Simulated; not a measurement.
# Stack of Cl-GaAs-Cl chair under H-GaAs-H chair, shifted by a third of the diagonal in a perpendicular field, part 2 of 3

Aim: how the stack of Cl-GaAs-Cl chair under H-GaAs-H chair, shifted by a third of the diagonal screens a field along its normal, and what the field does to its bands. A positive field points along +c.

Plane-wave DFT, PBE-D3(BJ), built-in PAW (the session's first sound run).

So far. Step 2 (Relaxation): The lattice constant a goes from 3.977 to 4.087 Å.

### Step 3. Atoms held, field 0

A sawtooth potential applies the field, turning back in the middle of the vacuum. With the dipole correction the typed value is the field outside the slab. The induced dipole is small, so the SCF threshold is tight.

The cell differs from the one that the last finished run ended in (c 54.587 → 28.781 Å).

input.yaml

```yaml
crystal:
  lattice:
    - [4.0871281576, 0.0, 0.0]
    - [-2.0435640788, 3.539556813, 0.0]
    - [0.0, 0.0, 28.7809147502]
  atoms:
    - { symbol: Cl, position: [0.6666666667, 0.3333333333, 0.3127072255] }
    - { symbol: As, position: [0.6666666667, 0.3333333333, 0.3886987272] }
    - { symbol: Ga, position: [0.3333333333, 0.6666666667, 0.4138913783] }
    - { symbol: Cl, position: [0.3333333333, 0.6666666667, 0.4891590466] }
    - { symbol: H, position: [0.0, 0.0, 0.5531600952] }
    - { symbol: As, position: [0.0, 0.0, 0.6057997285] }
    - { symbol: Ga, position: [0.6666666667, 0.3333333333, 0.6330538951] }
    - { symbol: H, position: [0.6666666667, 0.3333333333, 0.6872927745] }
kpoints:
  mp_grid: { grid: [12, 12, 1] }
  band_path:
    path: [[0, 0, 0], [0.5, 0, 0], [0.33333333, 0.33333333, 0], [0, 0, 0]]
    npoints: 16
hamiltonian:
  xc: pbe
  dispersion: d3bj
scf:
  occupations: { method: fermi_dirac, width: 0.05 }
  convergence: { dr2_threshold: 1.0e-10 }
efield:
  axis: 3
  dipole_correction: true
  ramp_position: 0.97
  ramp_width: 0.06
  amplitude: 0
output:
  dos: { projected: true, e_range: [-6, 5] }
  bader: true
  write_potential: true
  write_density: true
  volumetric_format: npy
  elf: true
```

Command:

```
> dft run input.yaml --threads 4 --pin off --max-ram 6144MiB --backend cpu --events-out ev --progress --plain --runs-dir out
```

Numbers of over 12 decimals in the logs are rounded to 6 here.

The log of the run:

```text
[...]
Crystal: 8 atoms, lattice volume = 416.363 Å³
Basis set: ecut = 420 eV, 8113 PW (Γ)
Bands: 44, of which v1, the nominal top of the filled ones, is band 36 counted from 1 (35 counted from 0)
Symmetry: 6 space group operations
[...]
k-points: 19 of 144 (time reversal used)
[...]
SCF iter   1: F=—  HF=-19472.837664 eV  |F-HF|=—  |Δ(HF+E_count)|=         —  Δρ=1.78e-3  dr2=2.57e-1  ethr=1.77e-3  p=-0.004 e·Å  D=-1.85e-3 V/Å  ΔV_dip=0.05 eV  dr2_dipole=1.09e-1  V_vac-E_F(+/−)=5.50/5.44 eV  ⟨swp⟩=7.2  Hψ=3737  notcnv=0  defer=6
efield: sawtooth ramp at fractional position 0.9700 (set: `efield.ramp_position`, or a place that a band, a saddle search or an elastic batch's reference lends), width 0.0600; the density the first Hamiltonian is built on has a dipole p = -0.004 e·Å; the dipole correction subtracts the counter field D = -1.85e-3 V/Å, which shifts the + side's vacuum level by +0.05 eV against the − side's; the planar-averaged density in the ramp window peaks in size at 1.3e-5 e/Å³
[...]
SCF iter   2: F=—  HF=-19472.816274 eV  |F-HF|=—  |Δ(HF+E_count)|=   2.14e-2  Δρ=3.39e-3  dr2=4.83e-1  ethr=3.56e-4  p=-0.197 e·Å  D=-8.57e-2 V/Å  ΔV_dip=2.47 eV  dr2_dipole=2.01e-1  V_vac-E_F(+/−)=6.32/3.85 eV  ⟨swp⟩=3.9  Hψ=1346  notcnv=0  defer=59
[...]
SCF iter  12: F=-19472.759414 eV  HF=-19472.759414 eV  |F-HF|=1.27e-10  |Δ(HF+E_count)|=   1.86e-9  Δρ=1.63e-7  dr2=9.86e-11  ethr=1.00e-12  p=-0.128 e·Å  D=-5.54e-2 V/Å  ΔV_dip=1.59 eV  dr2_dipole=4.00e-12  V_vac-E_F(+/−)=6.01/4.42 eV  ⟨swp⟩=13.8  Hψ=3567  notcnv=0
SCF 1 converged in 12 iterations: F = -19472.759414 eV  dr2 = 9.86e-11
[...]
NSCF: frozen V_eff on 49 k-points
efield: sawtooth ramp at fractional position 0.9700 (kept from the solve that this one continues, or follows in the run), width 0.0600; the density the first Hamiltonian is built on has a dipole p = -0.128 e·Å; the dipole correction subtracts the counter field D = -5.54e-2 V/Å, which shifts the + side's vacuum level by +1.59 eV against the − side's; the planar-averaged density in the ramp window peaks in size at 4.5e-6 e/Å³
[...]
SCF converged after 12 iterations
Free energy (F): -19472.759414 eV
[...]
Internal energy: -19472.754531 eV  (E = F + TS)
E sigma→0 (E₀):  -19472.756972 eV
Entropy (-TS):   -0.004882 eV (-0.610 meV/atom)
Fermi energy:    -1.079269 eV
Dipole field:    D = -0.055413 V/Å  (p = -0.127504 e·Å, saw-weighted, corrected)
Work function:   Φ+ = 6.0148 eV   Φ− = 4.4200 eV
Levels:          The Fermi level and band energies are counted from a zero that moves with the ramp; work functions are not
[...]
--- Band table (eV; the first three rows and the last of 19) ---
  k-point 0: bands = [... 32 lower, -2.6976, -2.6976, -1.6496, -1.0482, -1.0482, -0.6422, 0.6633, 1.9887, ... 4 higher]
  k-point 1: bands = [... 32 lower, -3.0131, -2.7763, -1.6501, -1.1644, -1.0119, -0.5799, 1.2554, 1.8899, ... 4 higher]
  k-point 2: bands = [... 32 lower, -3.2536, -2.9598, -2.4142, -1.4457, -0.4766, -0.2793, 1.9067, 1.9863, ... 4 higher]
  k-point 18: bands = [... 32 lower, -4.7134, -3.9914, -3.8053, -2.7580, 0.2124, 1.9816, 3.1630, 3.3743, ... 4 higher]
--- Bader charges: 8 sites ---
  site symbol  charge [e]  shift [e]
     0     Cl     -0.4157     0.0022
     1     As     -0.0021     0.0018
     2     Ga      0.9150     0.0027
     3     Cl     -0.5329     0.0024
     4      H     -0.1958     0.0074
     5     As     -0.2444     0.0073
     6     Ga      0.8017     0.0042
     7      H     -0.3257     0.0041
  estimated error of the sums over rays = 2.7e-4 e
```

It took 42 s on 4 threads of Arm Neoverse V2, shared host; peak memory 1.1 GiB.

Reading the cycles: dr2 is the Hartree energy of the density residual (eV), the measure of convergence; HF is the Harris–Foulkes estimate of the energy, which meets the free energy F at convergence.

Numbers from this step:

* energy at zero smearing: -19472.7570 eV
* work function, upper face: 6.015 eV
* work function, lower face: 4.420 eV
* dipole along the normal: -0.1275 e·Å
* step between the vacuum levels: 1.595 eV

Running mean over a fixed 2.7 Å (it still follows the layers) of the planar mean; the ramp of the sawtooth is left out. Table of electron's electrostatic potential energy less the Fermi level by z:

```tsv
z (Å)	electron's electrostatic potential energy less the Fermi level (eV)
3.5	4.42
4.0	4.42
4.5	4.42
5.0	4.42
5.5	4.42
6.0	4.41
6.5	4.36
7.0	4.08
7.5	3.03
8.0	1.65
8.5	0.804
9.0	0.155
9.5	-0.992
10.0	-1.95
10.5	-2.77
11.0	-3.48
11.5	-3.94
12.0	-3.47
12.5	-2.98
13.0	-2.33
13.5	-0.894
14.0	0.460
14.5	0.983
15.0	1.36
15.5	2.04
16.0	2.13
16.5	0.967
17.0	-0.705
17.5	-1.56
18.0	-1.60
18.5	-0.869
19.0	0.361
19.5	2.35
20.0	4.09
20.5	5.08
21.0	5.53
21.5	5.89
22.0	5.99
22.5	6.01
23.0	6.01
23.5	6.01
24.0	6.01
24.5	6.01
25.0	6.01
25.5	6.01
```

The density of states has structure finer than the step of the table below, so its rows give means over 0.2 eV, whole bins alone (the curve runs from -6 to 1.99 eV). Peaks (eV: height): -5.94: 19.6, -5.61: 10.6, -4.95: 9.12, -4.21: 18.7, -3.77: 19.7, -3.49: 11.2, -3.41: 11.3.

The density of states by energy, zero at the Fermi level; means over each step:

```tsv
energy (eV)	density of states (states/eV a cell)
-5.8	4.86
-5.6	4.95
-5.4	1.90
-5.2	3.16
-5.0	5.09
-4.8	4.87
-4.6	3.60
-4.4	2.13
-4.2	6.43
-4.0	1.96
-3.8	7.54
-3.6	6.48
-3.4	9.17
-3.2	4.58
-3.0	1.74
-2.8	3.12
-2.6	3.32
-2.4	4.05
-2.2	3.11
-2.0	3.02
-1.8	4.22
-1.6	4.70
-1.4	2.44
-1.2	2.05
-1.0	1.23
-0.8	0.933
-0.6	1.37
-0.4	0.527
-0.2	0.458
0.0	0.418
0.2	0.205
0.4	0.440
0.6	2.01
0.8	3.59
1.0	3.44
1.2	4.80
1.4	0.907
1.6	0.775
1.8	0.711
```

Projected DOS per atom over height of the atomic layer and energy from the Fermi level. Layers: Cl As Ga Cl H As Ga H from below.

Ten even steps from '0' (0.00 states/eV) to '9' (3.38 states/eV), each cell a mean:
```
00000000
01000000
25200000
13200000
00000000
00000000
00000100
00000100
00000210
00000331
01000233
11010210
12020100
10020100
20191200
70190100
20040000
41020000
53130000
42130000
11000110
32100351
```
Columns: height of the atomic layer (Å) from 9 to 19.8 (not evenly spaced); rows upwards: energy from the Fermi level (eV) from -5.96 to 1.96.

The electronic bands at the labelled points (eV, zero at the Fermi level):

```tsv
point	band 33	band 34	band 35	band 36	band 37	band 38	band 39	band 40
Γ	-1.62	-1.62	-0.57	0.03	0.03	0.44	1.74	3.07
halfway	-2.71	-2.08	-1.64	-0.69	0.74	0.95	3.00	3.66
M	-3.41	-2.37	-1.83	-1.21	0.50	1.22	2.69	3.17
halfway	-3.44	-2.75	-2.20	-1.62	1.20	1.99	3.29	4.05
K	-3.63	-2.91	-2.73	-1.68	1.29	3.06	4.24	4.45
halfway	-2.88	-2.39	-1.71	-1.18	0.87	1.89	3.06	4.06
Γ	-1.62	-1.62	-0.57	0.03	0.03	0.44	1.74	3.07
```

ELF in the ca plane at fractional y = 0.333, with atoms of Cl and As and Ga and H within 0.2 Å of it. It is the smooth field of the valence electrons, not physical close to the nuclei.

Ten even steps from '0' (0.00 × 1e-1) to '9' (9.99 × 1e-1), each cell a mean:
```
01468885225777410124320000145532235898752000
02578887545666520001000000133222248999997200
02588667653235520000000000122100159999998510
02577347752224520000000000122101159999999620
02588777644345520000000000122200159999998510
02578987435676520011100000134322248999986200
01367875225776410134420000145543224787631000
00124431013554311357641001246664211111000000
00000000001232211467751002345664200000000000
00000000001332211467751002345664200000000000
00135542013554311356641001246664211222100000
```
Columns run along c (16.0 Å, from fractional 0.24 to 0.80 of the cell), rows up along a (4.1 Å). Atoms in or near the plane, at fractional coordinates: Cl at (0.31, 0.67), As at (0.39, 0.67), Ga at (0.63, 0.67), H at (0.69, 0.67).

Electrostatic potential energy in the ca plane at fractional y = 0.333, with atoms of Cl and As and Ga and H within 0.2 Å of it. With pseudopotentials it is smooth inside the atoms' cores, unlike the true potential.

Values in eV, 6 rows by 16 columns, each cell a mean:
```
  4   4   4   4   2  -8  -3 -11  -8   1   3   4   4   2  -8  -6
  4   4   4   4  -3 -23 -17  -8 -10   0   3   4   4   0 -21 -18
  4   4   4   4  -1 -22 -14 -12 -12   0   3   4   4   1 -19 -16
  4   4   4   4   3  -2   0  -6  -5   1   3   4   4   2  -4  -2
  4   4   4   4   4   4   3   0  -3   0   2   3   3   0  -1   2
  4   4   4   4   4   3   2   0  -3   0   2   3   3   1  -1   2
```
Columns run along c (16.0 Å, from fractional 0.12 to 0.68 of the cell; values clipped at the 3rd and 97th percentile), rows up along a (4.1 Å). Atoms in or near the plane, at fractional coordinates: Cl at (0.31, 0.67), As at (0.39, 0.67), Ga at (0.63, 0.67).

Valence density in the ca plane at fractional y = 0.333, with atoms of Cl and As and Ga and H within 0.2 Å of it. It is the smooth field of the valence electrons, not physical close to the nuclei.

Ten steps, logarithmic in the rise over the least value, from '0' (0 e/Å³) to '9' (30 e/Å³), each cell a mean:
```
00000000000000111100111100000000000000111100
00000000000001333211343210000000000000123321
00000000000012333323687410000000000000148842
00000000000013313323798410000000000000159962
00000000000012333322576310000000000000137742
00000000000001233211233210000000000000112211
00000000000000111100111100000000000000111100
00000000000000000000001100000000000000111000
00000000000000000000000000001110000000111000
00000000000000000000000000001110000000111000
00000000000000000000011100000000000000111000
```
Columns run along c (16.0 Å, from fractional 0.12 to 0.68 of the cell), rows up along a (4.1 Å). Atoms in or near the plane, at fractional coordinates: Cl at (0.31, 0.67), As at (0.39, 0.67), Ga at (0.63, 0.67).

The work function of the upper face is 6.01 eV.

### Step 4. Single point, field 0.05 V/Å

Changes to input.yaml since step 3:

```diff
@@ -30,6 +30,4 @@
   ramp_width: 0.06
-  amplitude: 0
+  amplitude: 0.05
 output:
-  dos: { projected: true, e_range: [-6, 5] }
-  bader: true
   write_potential: true
@@ -37,2 +35 @@
   volumetric_format: npy
-  elf: true
```

The log of the run:

```text
[...]
Crystal: 8 atoms, lattice volume = 416.363 Å³
Basis set: ecut = 420 eV, 8113 PW (Γ)
Bands: 44, of which v1, the nominal top of the filled ones, is band 36 counted from 1 (35 counted from 0)
Symmetry: 6 space group operations
[...]
k-points: 19 of 144 (time reversal used)
[...]
k-point 0: bands = [... 32 lower, -2.7166, -2.7166, -1.6655, -1.0468, -1.0468, -0.6665, 0.6669, 1.9730, ... 4 higher]
  k-point 1: bands = [... 32 lower, -3.0073, -2.7953, -1.6471, -1.1629, -1.0284, -0.6044, 1.2587, 1.8740, ... 4 higher]
  k-point 2: bands = [... 32 lower, -3.2491, -2.9788, -2.4056, -1.4441, -0.5007, -0.2961, 1.9073, 1.9729, ... 4 higher]
  k-point 18: bands = [... 32 lower, -4.7267, -4.0039, -3.8032, -2.7429, 0.1874, 1.9645, 3.1472, 3.3581, ... 4 higher]
[key lines of the parts left out:]
SCF converged after 15 iterations
Free energy (F): -19472.754103 eV
Fermi energy:    -1.085831 eV
Dipole field:    D = -0.036899 V/Å  (p = -0.084904 e·Å, saw-weighted, corrected)
```

Run time: 23 s. Hardware: 4 threads; peak memory 0.98 GiB; 89 s of CPU time.

The dipole is -0.0849 e·Å, 0.0426 e·Å from its value without field.

### Step 5. Atoms held, field -0.05 V/Å

Changes to input.yaml since step 4:

```diff
@@ -30,3 +30,3 @@
   ramp_width: 0.06
-  amplitude: 0.05
+  amplitude: -0.05
 output:
```

The log of the run:

```text
[...]
Crystal: 8 atoms, lattice volume = 416.363 Å³
Basis set: ecut = 420 eV, 8113 PW (Γ)
Bands: 44, of which v1, the nominal top of the filled ones, is band 36 counted from 1 (35 counted from 0)
Symmetry: 6 space group operations
[...]
k-points: 19 of 144 (time reversal used)
[...]
k-point 0: bands = [... 32 lower, -2.6782, -2.6782, -1.6332, -1.0505, -1.0505, -0.6177, 0.6589, 2.0048, ... 4 higher]
  k-point 1: bands = [... 32 lower, -3.0182, -2.7568, -1.6539, -1.1668, -0.9949, -0.5552, 1.2512, 1.9064, ... 4 higher]
  k-point 2: bands = [... 32 lower, -3.2587, -2.9403, -2.4236, -1.4483, -0.4522, -0.2620, 1.9041, 2.0014, ... 4 higher]
  k-point 18: bands = [... 32 lower, -4.7000, -3.9785, -3.8082, -2.7738, 0.2378, 1.9989, 3.1786, 3.3908, ... 4 higher]
[key lines of the parts left out:]
SCF converged after 15 iterations
Free energy (F): -19472.766852 eV
Fermi energy:    -1.073283 eV
Dipole field:    D = -0.073888 V/Å  (p = -0.170014 e·Å, saw-weighted, corrected)
```

It took 23 s on 4 threads; peak memory 0.98 GiB.

The dipole is -0.170 e·Å, -0.0425 e·Å from its value without field.

### Step 6. Single point, field 0.1 V/Å

Changes to input.yaml since step 5:

```diff
@@ -30,3 +30,3 @@
   ramp_width: 0.06
-  amplitude: -0.05
+  amplitude: 0.1
 output:
```

The log of the run:

```text
[...]
Crystal: 8 atoms, lattice volume = 416.363 Å³
Basis set: ecut = 420 eV, 8113 PW (Γ)
Bands: 44, of which v1, the nominal top of the filled ones, is band 36 counted from 1 (35 counted from 0)
Symmetry: 6 space group operations
[...]
k-points: 19 of 144 (time reversal used)
[...]
k-point 0: bands = [... 32 lower, -2.7351, -2.7351, -1.6811, -1.0460, -1.0460, -0.6907, 0.6697, 1.9578, ... 4 higher]
  k-point 1: bands = [... 32 lower, -3.0009, -2.8139, -1.6447, -1.1621, -1.0445, -0.6286, 1.2613, 1.8584, ... 4 higher]
  k-point 2: bands = [... 32 lower, -3.2450, -2.9975, -2.3975, -1.4431, -0.5247, -0.3125, 1.9052, 1.9615, ... 4 higher]
  k-point 18: bands = [... 32 lower, -4.7399, -4.0161, -3.8018, -2.7285, 0.1627, 1.9477, 3.1312, 3.3420, ... 4 higher]
[key lines of the parts left out:]
SCF converged after 14 iterations
Free energy (F): -19472.750924 eV
Fermi energy:    -1.092820 eV
Dipole field:    D = -0.018352 V/Å  (p = -0.042228 e·Å, saw-weighted, corrected)
```

Elapsed: 23 s, on 4 threads; peak memory 0.98 GiB.

The dipole is -0.0422 e·Å, 0.0853 e·Å from its value without field.

### Step 7. Single point, field 0.2 V/Å

Changes to input.yaml since step 6:

```diff
@@ -30,3 +30,3 @@
   ramp_width: 0.06
-  amplitude: 0.1
+  amplitude: 0.2
 output:
```

The log of the run:

```text
[...]
Crystal: 8 atoms, lattice volume = 416.363 Å³
Basis set: ecut = 420 eV, 8113 PW (Γ)
Bands: 44, of which v1, the nominal top of the filled ones, is band 36 counted from 1 (35 counted from 0)
Symmetry: 6 space group operations
[...]
k-points: 19 of 144 (time reversal used)
[...]
k-point 0: bands = [... 32 lower, -2.7715, -2.7715, -1.7115, -1.0462, -1.0462, -0.7391, 0.6737, 1.9278, ... 4 higher]
  k-point 1: bands = [... 32 lower, -2.9871, -2.8503, -1.6416, -1.1622, -1.0761, -0.6771, 1.2646, 1.8277, ... 4 higher]
  k-point 2: bands = [... 32 lower, -3.2379, -3.0340, -2.3828, -1.4430, -0.5726, -0.3447, 1.8911, 1.9471, ... 4 higher]
  k-point 18: bands = [... 32 lower, -4.7661, -4.0400, -3.8006, -2.7013, 0.1138, 1.9144, 3.0984, 3.3101, ... 4 higher]
[key lines of the parts left out:]
SCF converged after 15 iterations
Free energy (F): -19472.750977 eV
Fermi energy:    -1.107762 eV
Dipole field:    D = 0.018818 V/Å  (p = 0.043300 e·Å, saw-weighted, corrected)
```

Run time: 24 s. Hardware: 4 threads; peak memory 0.97 GiB.

The dipole is 0.0433 e·Å, 0.171 e·Å from its value without field.

### Step 8. Atoms held, field 0.3 V/Å

Changes to input.yaml since step 7:

```diff
@@ -30,4 +30,6 @@
   ramp_width: 0.06
-  amplitude: 0.2
+  amplitude: 0.3
 output:
+  dos: { projected: true, e_range: [-6, 5] }
+  bader: true
   write_potential: true
@@ -35 +37,2 @@
   volumetric_format: npy
+  elf: true
```

The log of the run:

```text
[...]
Crystal: 8 atoms, lattice volume = 416.363 Å³
Basis set: ecut = 420 eV, 8113 PW (Γ)
Bands: 44, of which v1, the nominal top of the filled ones, is band 36 counted from 1 (35 counted from 0)
Symmetry: 6 space group operations
[...]
k-points: 19 of 144 (time reversal used)
[...]
--- Bader charges: 8 sites ---
  site symbol  charge [e]  shift [e]
     0     Cl     -0.4333     0.0022
     1     As     -0.0026     0.0019
     2     Ga      0.9100     0.0027
     3     Cl     -0.5293     0.0024
     4      H     -0.2000     0.0074
     5     As     -0.2364     0.0073
     6     Ga      0.8001     0.0042
     7      H     -0.3086     0.0041
  estimated error of the sums over rays = 2.7e-4 e
[key lines of the parts left out:]
SCF converged after 15 iterations
Free energy (F): -19472.759590 eV
Fermi energy:    -1.123611 eV
Dipole field:    D = 0.056055 V/Å  (p = 0.128980 e·Å, saw-weighted, corrected)
```

It took 45 s on 4 threads; peak memory 1.1 GiB.

The dipole is 0.129 e·Å, 0.256 e·Å from its value without field.

(Part 2 of 3 ends here.)

[Logs are printed without paths, hosts, clocks, repeated set-up lines and the standing remarks that a program may print on its own settings, such as how far it seeks lower states.]

[Hosts, paths, dates, database ids (printed as entryN), source tags and the programs' standing remarks are cut or masked in the printed files.]

[Maps of the electrostatic potential energy from the program leave out the sawtooth potential of an applied field or a dipole correction, so their vacuum need not be flat; planar profiles and work functions include it.]

[The density of states shown here was stored with 400 of the rows of the run's finer table, so its peaks can read low, often by over a quarter, or be missed, and its means over a window can be off by a tenth or more.]
